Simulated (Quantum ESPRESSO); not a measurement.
# Carriers in Ca2SeO (invented, started as CuAu-ordered zincblende), part 5 of 6

Aim: where do the bands of Ca2SeO (invented, started as CuAu-ordered zincblende) have their extrema, how heavy are electrons and holes, and what Seebeck coefficient follows?

Quantum ESPRESSO 7.5; DFT PBEsol, scalar-relativistic, plane waves, GBRV ultrasoft pseudopotentials.

So far, gap on the ground-state mesh (eV): step 2 (a first look on a coarse mesh) 2.18; step 3 (relaxation) 1.83. The relaxed cell has a = 4.569, c = 3.948 Å (conventional setting).

## (6) Bands along a path

The levels are followed along a path through the zone.

A path through the symmetry points, for the eye.

bands.in reads:

```
 &control
  verbosity = 'high'
    calculation='bands',
    prefix='x',
    outdir='./tmp',
    pseudo_dir='./pseudo',
 /
 &system
  nbnd = 26
    ibrav=0,
    nat=4,
    ntyp=3,
    ecutwfc=45.0,
    ecutrho=270.0,
    occupations='fixed',
 /
 &electrons
  diago_full_acc = .true.
  diago_thr_init = 1.0d-9
    conv_thr=1.0d-12,
    mixing_beta=0.7,
    electron_maxstep=100,
 /
ATOMIC_SPECIES
 O      15.9990  O.upf
 Se     78.9710  Se.upf
 Ca     40.0780  Ca.upf
CELL_PARAMETERS angstrom
     4.569271636    0.000000000    0.000000000
     0.000000000    4.569271636    0.000000000
     0.000000000    0.000000000    3.947503825
ATOMIC_POSITIONS crystal
 O      0.000000000   0.000000000   0.000000000
 Se     0.500000000   0.500000000   0.500000000
 Ca     0.000000000   0.500000000   0.000000000
 Ca     0.500000000   0.000000000   1.000000000
K_POINTS crystal
 75
   0.000000000  0.000000000  0.000000000 1
   0.000000000  0.062500000  0.000000000 1
   0.000000000  0.125000000  0.000000000 1
   0.000000000  0.187500000  0.000000000 1
   0.000000000  0.250000000  0.000000000 1
   0.000000000  0.312500000  0.000000000 1
   0.000000000  0.375000000  0.000000000 1
   0.000000000  0.437500000  0.000000000 1
      [... 67 more points cut here ...]
```

Launch:

```bash
OMP_NUM_THREADS=1 mpirun -n 4 pw.x -nk 4 -in bands.in > bands.out
```

The program printed:

```text
[banner, memory and clock lines left out]
Program PWSCF v.7.5

     Atomic positions and unit cell read from directory:
     ./tmp/x.save/

     Message from routine setup:
     using ibrav=0 with symmetry is DISCOURAGED, use correct ibrav instead

     G-vector sticks info

     bravais-lattice index     =            0
     lattice parameter (alat)  =       8.6347  a.u.
     unit-cell volume          =     556.1771 (a.u.)^3
     number of atoms/cell      =            4
     number of atomic types    =            3
     number of electrons       =        32.00
     number of Kohn-Sham states=           26
     kinetic-energy cutoff     =      45.0000  Ry
     charge density cutoff     =     270.0000  Ry
     Exchange-correlation= SLA  PW   PSX  PSC
                           (   1   4  10   8   0   0   0)

     celldm(1)=   8.634672  celldm(2)=   0.000000  celldm(3)=   0.000000
     celldm(4)=   0.000000  celldm(5)=   0.000000  celldm(6)=   0.000000

     crystal axes: (cart. coord. in units of alat)
               a(1) = (   1.000000   0.000000   0.000000 )
               a(2) = (   0.000000   1.000000   0.000000 )
               a(3) = (   0.000000   0.000000   0.863924 )

     reciprocal axes: (cart. coord. in units 2 pi/alat)
               b(1) = (  1.000000  0.000000  0.000000 )
               b(2) = (  0.000000  1.000000  0.000000 )
               b(3) = (  0.000000  0.000000  1.157509 )

     PseudoPot. # 1 for O  read from file:
     ./pseudo/O.upf
     Pseudo is Ultrasoft + core correction, Zval =  6.0
     Using radial grid of  737 points,  5 beta functions with:
                l(1) =   0
                l(2) =   0
                l(3) =   1
                l(4) =   1
                l(5) =   2
     Q(r) pseudized with  8 coefficients,  rinner =    0.900   0.900   0.900
                                                       0.900   0.900

     PseudoPot. # 2 for Se read from file:
     ./pseudo/Se.upf
     Pseudo is Ultrasoft + core correction, Zval =  6.0
     Using radial grid of  877 points,  6 beta functions with:
                l(1) =   0
                l(2) =   0
                l(3) =   1
                l(4) =   1
                l(5) =   2
                l(6) =   2
     Q(r) pseudized with  8 coefficients,  rinner =    1.300   1.300   1.300
                                                       1.300   1.300

     PseudoPot. # 3 for Ca read from file:
     ./pseudo/Ca.upf
     Pseudo is Ultrasoft + core correction, Zval = 10.0
     Using radial grid of  845 points,  6 beta functions with:
                l(1) =   0
                l(2) =   0
                l(3) =   1
                l(4) =   1
                l(5) =   2
                l(6) =   2
     Q(r) pseudized with  8 coefficients,  rinner =    1.500   1.500   1.500
                                                       1.500   1.500

     atomic species   valence    mass     pseudopotential
     O                 6.00    15.99900     O ( 1.00)
     Se                6.00    78.97100     Se( 1.00)
     Ca               10.00    40.07800     Ca( 1.00)

     16 Sym. Ops., with inversion, found

   Cartesian axes

     site n.     atom                  positions (alat units)
         1        O      tau(   1) = (   0.0000000   0.0000000   0.0000000  )
         2        Se     tau(   2) = (   0.5000000   0.5000000   0.4319620  )
         3        Ca     tau(   3) = (   0.0000000   0.5000000   0.0000000  )
         4        Ca     tau(   4) = (   0.5000000   0.0000000   0.8639241  )

   Crystallographic axes

     site n.     atom                  positions (cryst. coord.)
         1        O      tau(   1) = (  0.0000000  0.0000000  0.0000000  )
         2        Se     tau(   2) = (  0.5000000  0.5000000  0.5000000  )
         3        Ca     tau(   3) = (  0.0000000  0.5000000  0.0000000  )
         4        Ca     tau(   4) = (  0.5000000  0.0000000  1.0000000  )

     number of k points=    75
                       cart. coord. in units 2pi/alat
        k(    1) = (   0.0000000   0.0000000   0.0000000), wk =   0.0266667
        k(    2) = (   0.0000000   0.0625000   0.0000000), wk =   0.0266667
        k(    3) = (   0.0000000   0.1250000   0.0000000), wk =   0.0266667
        k(    4) = (   0.0000000   0.1875000   0.0000000), wk =   0.0266667
        k(    5) = (   0.0000000   0.2500000   0.0000000), wk =   0.0266667
        k(    6) = (   0.0000000   0.3125000   0.0000000), wk =   0.0266667
        [...]

                       cryst. coord.
        k(    1) = (   0.0000000   0.0000000   0.0000000), wk =   0.0266667
        k(    2) = (   0.0000000   0.0625000   0.0000000), wk =   0.0266667
        k(    3) = (   0.0000000   0.1250000   0.0000000), wk =   0.0266667
        k(    4) = (   0.0000000   0.1875000   0.0000000), wk =   0.0266667
        k(    5) = (   0.0000000   0.2500000   0.0000000), wk =   0.0266667
        k(    6) = (   0.0000000   0.3125000   0.0000000), wk =   0.0266667
        [...]

     Dense  grid:    41667 G-vectors     FFT dimensions: (  45,  45,  40)

     Smooth grid:    22707 G-vectors     FFT dimensions: (  40,  40,  32)

     Dynamical RAM for                 wfc:       1.12 MB

     Dynamical RAM for     wfc (w. buffer):       1.12 MB

     Dynamical RAM for           str. fact:       1.91 MB

     Dynamical RAM for           local pot:       0.00 MB

     Dynamical RAM for          nlocal pot:       2.90 MB

     Dynamical RAM for                qrad:       3.96 MB

     Dynamical RAM for          rho,v,vnew:       3.76 MB

     Dynamical RAM for           G-vectors:       2.56 MB

     Dynamical RAM for          h,s,v(r/c):       0.12 MB

     Dynamical RAM for          <psi|beta>:       0.03 MB

     Dynamical RAM for                 psi:       2.25 MB

     Dynamical RAM for                hpsi:       2.25 MB

     Dynamical RAM for                spsi:       2.25 MB

     Dynamical RAM for      wfcinit/wfcrot:       2.27 MB

     Dynamical RAM for           addusdens:      30.36 MB

     Check: negative core charge=   -0.000002

     The potential is recalculated from file :
     ./tmp/x.save/charge-density

     Starting wfcs are   28 randomized atomic wfcs

     Band Structure Calculation
     Davidson diagonalization with overlap

     Computing kpt #:     1  of    19 on this pool

     Computing kpt #:     2  of    19 on this pool

     Computing kpt #:     3  of    19 on this pool

     Computing kpt #:     4  of    19 on this pool

     Computing kpt #:     5  of    19 on this pool

     Computing kpt #:     6  of    19 on this pool

     Computing kpt #:     7  of    19 on this pool

     Computing kpt #:     8  of    19 on this pool

     Computing kpt #:     9  of    19 on this pool

     Computing kpt #:    10  of    19 on this pool

     Computing kpt #:    11  of    19 on this pool

     Computing kpt #:    12  of    19 on this pool

     Computing kpt #:    13  of    19 on this pool

     Computing kpt #:    14  of    19 on this pool

     Computing kpt #:    15  of    19 on this pool

     Computing kpt #:    16  of    19 on this pool

     Computing kpt #:    17  of    19 on this pool

     Computing kpt #:    18  of    19 on this pool

     Computing kpt #:    19  of    19 on this pool

     ethr =  1.00E-09,  avg # of iterations = 48.2

     End of band structure calculation

          k = 0.0000 0.0000 0.0000 (  2771 PWs)   bands (ev):

   -32.6417 -32.5293 -14.0132 -14.0132 -13.7907 -13.6720 -13.4891 -13.4891
    -9.0511  -5.5488   4.8373   4.8373   5.4087   6.0667   6.0667   6.2705
     8.0994   9.3598   9.4801   9.7757  10.6845  10.6845  13.1022  13.1022
    13.6329  13.6404

          k = 0.0000 0.0625 0.0000 (  2803 PWs)   bands (ev):

   -32.6406 -32.5303 -14.0129 -14.0098 -13.7894 -13.6730 -13.5011 -13.4928
    -9.0296  -5.5408   4.7821   4.8429   5.4009   5.9711   6.0394   6.2443
     8.1366   9.4177   9.5582   9.8408  10.6984  10.7539  13.0786  13.1262
    13.6261  13.6616

          k = 0.0000 0.1250 0.0000 (  2833 PWs)   bands (ev):

   -32.6373 -32.5334 -14.0117 -13.9997 -13.7857 -13.6760 -13.5351 -13.5036
    -8.9683  -5.5179   4.6313   4.8597   5.3786   5.7249   5.9638   6.1730
     8.2394   9.5845   9.6805  10.1027  10.7396  10.9535  13.0099  13.1941
    13.6025  13.7079

          k = 0.0000 0.1875 0.0000 (  2839 PWs)   bands (ev):

   -32.6319 -32.5385 -14.0086 -13.9837 -13.7798 -13.6810 -13.5863 -13.5206
    -8.8771  -5.4834   4.4213   4.8876   5.3451   5.4038   5.8551   6.0740
     8.3937   9.7797   9.8434  10.5255  10.8057  11.2603  12.9030  13.2947
    13.5719  13.7293

     [... levels at further points cut ...]
          k = 0.5000 0.5000 0.5788 (  2856 PWs)   bands (ev):

   -32.5782 -32.5782 -14.2900 -14.1799 -13.8085 -13.8085 -13.6233 -13.2845
    -8.0060  -5.1777   3.8098   4.1025   4.1025   4.6316   4.7293   4.7293
     9.7942   9.7942  11.3173  11.8740  12.1282  13.1972  13.1972  13.2485
    14.4724  14.4724

     XML data file, pseudopotentials, collected wavefunctions
```

It took 27 s on 4 MPI ranks of Arm Neoverse V1, shared host; peak memory 0.09 GiB; 1.8 min of CPU time.

Electronic bands along the path, in eV, zero at the Fermi or highest occupied level of the dense run; v1 is the highest filled band, c1 the lowest empty one:

```csv
point,v4,v3,v2,v1,c1,c2,c3,c4
Γ,-0.86,-0.20,-0.20,0.00,1.83,3.09,3.21,3.50
halfway,-1.20,-0.96,-0.54,-0.30,2.32,3.62,3.90,4.62
X,-1.14,-1.07,-0.94,-0.54,2.93,4.12,4.77,4.93
halfway,-1.38,-1.31,-1.28,-0.66,3.52,4.40,5.22,5.58
M,-1.52,-1.52,-1.46,-0.77,4.33,4.33,4.94,5.62
halfway,-1.40,-1.12,-0.94,-0.50,2.79,4.26,4.53,5.32
Γ,-0.86,-0.20,-0.20,0.00,1.83,3.09,3.21,3.50
halfway,-1.54,-0.63,-0.44,-0.44,3.26,3.42,4.46,5.27
Z,-1.68,-0.97,-0.59,-0.59,3.45,5.63,5.63,5.78
halfway,-1.59,-1.22,-0.71,-0.48,3.86,4.99,5.37,5.57
R,-1.73,-1.49,-0.82,-0.20,4.31,4.38,4.46,5.65
halfway,-1.89,-1.54,-1.51,-0.72,3.85,4.01,4.86,5.64
A,-2.17,-1.64,-1.54,-1.54,3.52,3.52,5.05,5.60
halfway,-1.60,-1.41,-1.33,-0.57,3.86,4.84,4.91,5.82
Z,-1.68,-0.97,-0.59,-0.59,3.45,5.63,5.63,5.78
jump to X,-1.14,-1.07,-0.94,-0.54,2.93,4.12,4.77,4.93
halfway,-1.72,-1.32,-0.88,-0.49,4.02,4.51,4.98,4.99
R,-1.73,-1.49,-0.82,-0.20,4.31,4.38,4.46,5.65
jump to M,-1.52,-1.52,-1.46,-0.77,4.33,4.33,4.94,5.62
halfway,-2.02,-1.51,-1.51,-1.24,4.18,4.18,5.05,5.79
A,-2.17,-1.64,-1.54,-1.54,3.52,3.52,5.05,5.60
```

On this path the gap is direct, 1.83 eV, with the valence top at Γ and the conduction bottom at Γ.

[end of part 5 of 6]

[Launcher and loader lines and one remark on files are left out of these logs.]

[Logs are printed without paths, hosts, clocks, repeated set-up lines and the standing remarks that a program may print on its own settings, such as how far it seeks lower states.]

[Hosts, paths, dates, database ids (printed as entryN), source tags and the programs' standing remarks are cut or masked in the printed files.]
